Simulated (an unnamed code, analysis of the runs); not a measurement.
# Scatterers in a linear C chain, part 3 of 3

Which defect blocks the current most, and in which spin?

unnamed code; DFT PBE, plane waves, PAW; relaxation of a chain's period (the session's first sound run).

So far, conductance of the junction (G₀): step 5 (the open system, 17 atoms, spin none, defect H placed at the side, bridge site) 1.01; step 8 (transmission, 16 atoms, spin collinear, defect one C replaced by W) 1.36. Also absolute moment (μB): step 7 (relaxing the junction, 16 atoms, spin collinear, defect one …) 4.07; step 8 4.28.

### 9. Landauer integrals, 16 atoms (continued)

T(E) held rigid; rough near sharp steps of T(E). The thermopower at 300 K by shift of the leads' level:

```
shift of the leads' level (eV)  thermopower at 300 K (μV/K)
                         -1.65                        -4.99
                         -1.55                        -4.85
                         -1.45                        -4.78
                         -1.40                        -4.76
                         -1.30                        -4.75
                         -1.20                        -4.75
                         -1.10                        -4.72
                         -1.05                        -4.70
                         -0.95                        -4.60
                         -0.85                        -4.43
                         -0.75                        -4.16
                         -0.65                        -3.81
                         -0.60                        -3.61
                         -0.50                        -3.16
                         -0.40                        -2.68
                         -0.30                        -2.21
                         -0.20                        -1.78
                         -0.15                        -1.60
                         -0.05                        -1.30
                          0.05                        -1.10
                          0.15                        -1.01
                          0.20                       -0.996
                          0.30                        -1.03
                          0.40                        -1.13
                          0.50                        -1.26
                          0.60                        -1.41
                          0.65                        -1.49
                          0.75                        -1.62
                          0.85                        -1.71
                          0.95                        -1.75
                          1.05                        -1.74
                          1.10                        -1.71
                          1.20                        -1.61
                          1.30                        -1.46
                          1.40                        -1.28
                          1.45                        -1.18
                          1.55                       -0.966
                          1.65                       -0.761
```

The two levels move by half the bias each and T(E) is held rigid. The current from the zero-bias T(E) by bias:

```
bias (V)  current from the zero-bias T(E) (μA)
   0.000                                     0
   0.100                                  10.6
   0.200                                  21.1
   0.300                                  31.7
   0.400                                  42.2
   0.500                                  52.7
   0.600                                  63.1
   0.700                                  73.6
   0.800                                  84.0
   0.900                                  94.3
   1.000                                   105
   1.100                                   115
   1.200                                   125
   1.300                                   135
   1.400                                   145
   1.500                                   155
   1.600                                   165
   1.700                                   175
   1.800                                   185
   1.900                                   195
   2.000                                   205
```

The thermopower is -1.19 μV/K. The Lorenz ratio is 1.00, where the Wiedemann-Franz law gives 1. Moving the level by up to 0.1 eV either way gives -1.4 to -1.0 μV/K.

### 10. The same system on other settings

This step: DFT PBE, plane waves, PAW; transmission of a junction in a chain; changed: output.transmission.leads = [[0, 8], [1, 16]], scf.max_iter = 75 (unnamed code).

System of this step: linear C chain, H placed at the side, bridge site. The cell holds 17 atoms: 16 C and 1 H. Cell: a = 7.500 Å, b = 7.500 Å, c = 20.520 Å, α = 90.0°, β = 90.0°, γ = 90.0°. Regions: held atoms, 8 atoms (8 C); free atoms, 9 atoms (8 C and 1 H). Vacuum lies along a and b. The structure's axis is c.

The input of the transmission run (H placed at the side, bridge site) is made doubtful on purpose.

File input.yaml:

```yaml
crystal:
  lattice:
    - [7.5, 0.0, 0.0]
    - [0.0, 7.5, 0.0]
    - [0.0, 0.0, 20.5202488094]
  atoms:
    - { symbol: C, position: [0.5, 0.5, 0.0] }
    - { symbol: C, position: [0.5, 0.5, 0.0625] }
    - { symbol: C, position: [0.5, 0.5, 0.125] }
    - { symbol: C, position: [0.5, 0.5, 0.1875] }
    - { symbol: C, position: [0.5, 0.5001896248, 0.249911461] }
    - { symbol: C, position: [0.5, 0.5027210231, 0.3136168147] }
    - { symbol: C, position: [0.5, 0.5081700229, 0.3755529737] }
    - { symbol: C, position: [0.5, 0.5229305212, 0.4396500556] }
    - { symbol: C, position: [0.5, 0.5396774377, 0.5007613769] }
    - { symbol: C, position: [0.5, 0.6058699345, 0.5634803567] }
    - { symbol: C, position: [0.5, 0.5355192493, 0.6250333439] }
    - { symbol: C, position: [0.5, 0.5160385471, 0.6864070211] }
    - { symbol: C, position: [0.5, 0.5, 0.75] }
    - { symbol: C, position: [0.5, 0.5, 0.8125] }
    - { symbol: C, position: [0.5, 0.5, 0.875] }
    - { symbol: C, position: [0.5, 0.5, 0.9375] }
    - { symbol: H, position: [0.5, 0.7532259017, 0.5640493055] }
kpoints:
  mp_grid: { grid: [1, 1, 6] }
scf:
  occupations: { method: fermi_dirac, width: 0.05 }
  max_iter: 75
hamiltonian:
  xc: pbe
output:
  transmission:
    e_range: [-2, 2]
    de: 0.035
    kmesh: [1, 1]
    reduced_basis: true
    leads: [[0, 8], [1, 16]]
  dos: { projected: true, e_range: [-4, 3] }
  write_potential: true
  write_density: true
  volumetric_format: npy
```

Started as:

```console
$ dft run input.yaml --threads 4 --pin off --max-ram 8192MiB --backend cpu --events-out ev --progress --plain --runs-dir out
```

The job ended after 0.04 s (4 threads of Intel Xeon Platinum 8375C at 2.90GHz (Ice Lake), shared host; peak memory 0.12 GiB).

The input was rejected at the start.

The program's message: “Error: inconsistent input (output.transmission.leads, crystal): the sites of the lead [16, 1] differ in their species, or no multiple of their step up to half the cell repeats the moments and Hubbard …”

The change that led to it: output.transmission.leads = [[0, 8], [1, 16]].

### 11. What came out

```yaml
conductance_of_the_perfect_wire: 2.00 G₀
conductance_h_placed_at_the_side_bridge_site: 1.01 G₀
thermopower_h_placed_at_the_side_bridge_site: 0.332 μV/K
conductance_one_c_replaced_by_w: 1.36 G₀
thermopower_one_c_replaced_by_w: -1.19 μV/K
spin_polarisation_of_t_at_the_fermi_level_one_c_replaced_by_w: 46.5 %
```

What this shows: The lowest conductance comes with H placed at the side, bridge site (1.01 G₀) and the highest with one C replaced by W (1.36 G₀). With H placed at the side, bridge site, 50 % of the conductance of that run's own lead (2.00 G₀) is left. With one C replaced by W, 68 % of the conductance of that run's own lead (2.00 G₀) is left. Transport is coherent and elastic here: the atoms are frozen, so scattering by vibrations plays no part. Adsorbates are named by the site where they were placed; the distances after each relaxation show where they ended. The free region is short: held atoms still bear up to 1.2 eV/Å after a relaxation, and in that cell it isn't centred on the defect. Spin-orbit coupling is left out, which matters for the bands of heavy atoms. No search over magnetic orders was made; another may lie lower. In 1 run the program finds the step of the lead's Hamiltonian too large, so longer leads may change the transmission. The adsorbed H moved by 1.3 Å in the relaxation, so the site named is where it was put. A cell with an odd number of electrons ran without spin; a level of the scatterer near the Fermi level could split if spin were allowed. The lead's cell of one atom keeps the chain straight and evenly spaced; a zigzag or dimerised form may lie lower.

[Logs are printed without paths, hosts, clocks, repeated set-up lines and the standing remarks that a program may print on its own settings, such as how far it seeks lower states.]

[Hosts, paths, dates, database ids (printed as entryN), source tags and the programs' standing remarks are cut or masked in the printed files.]
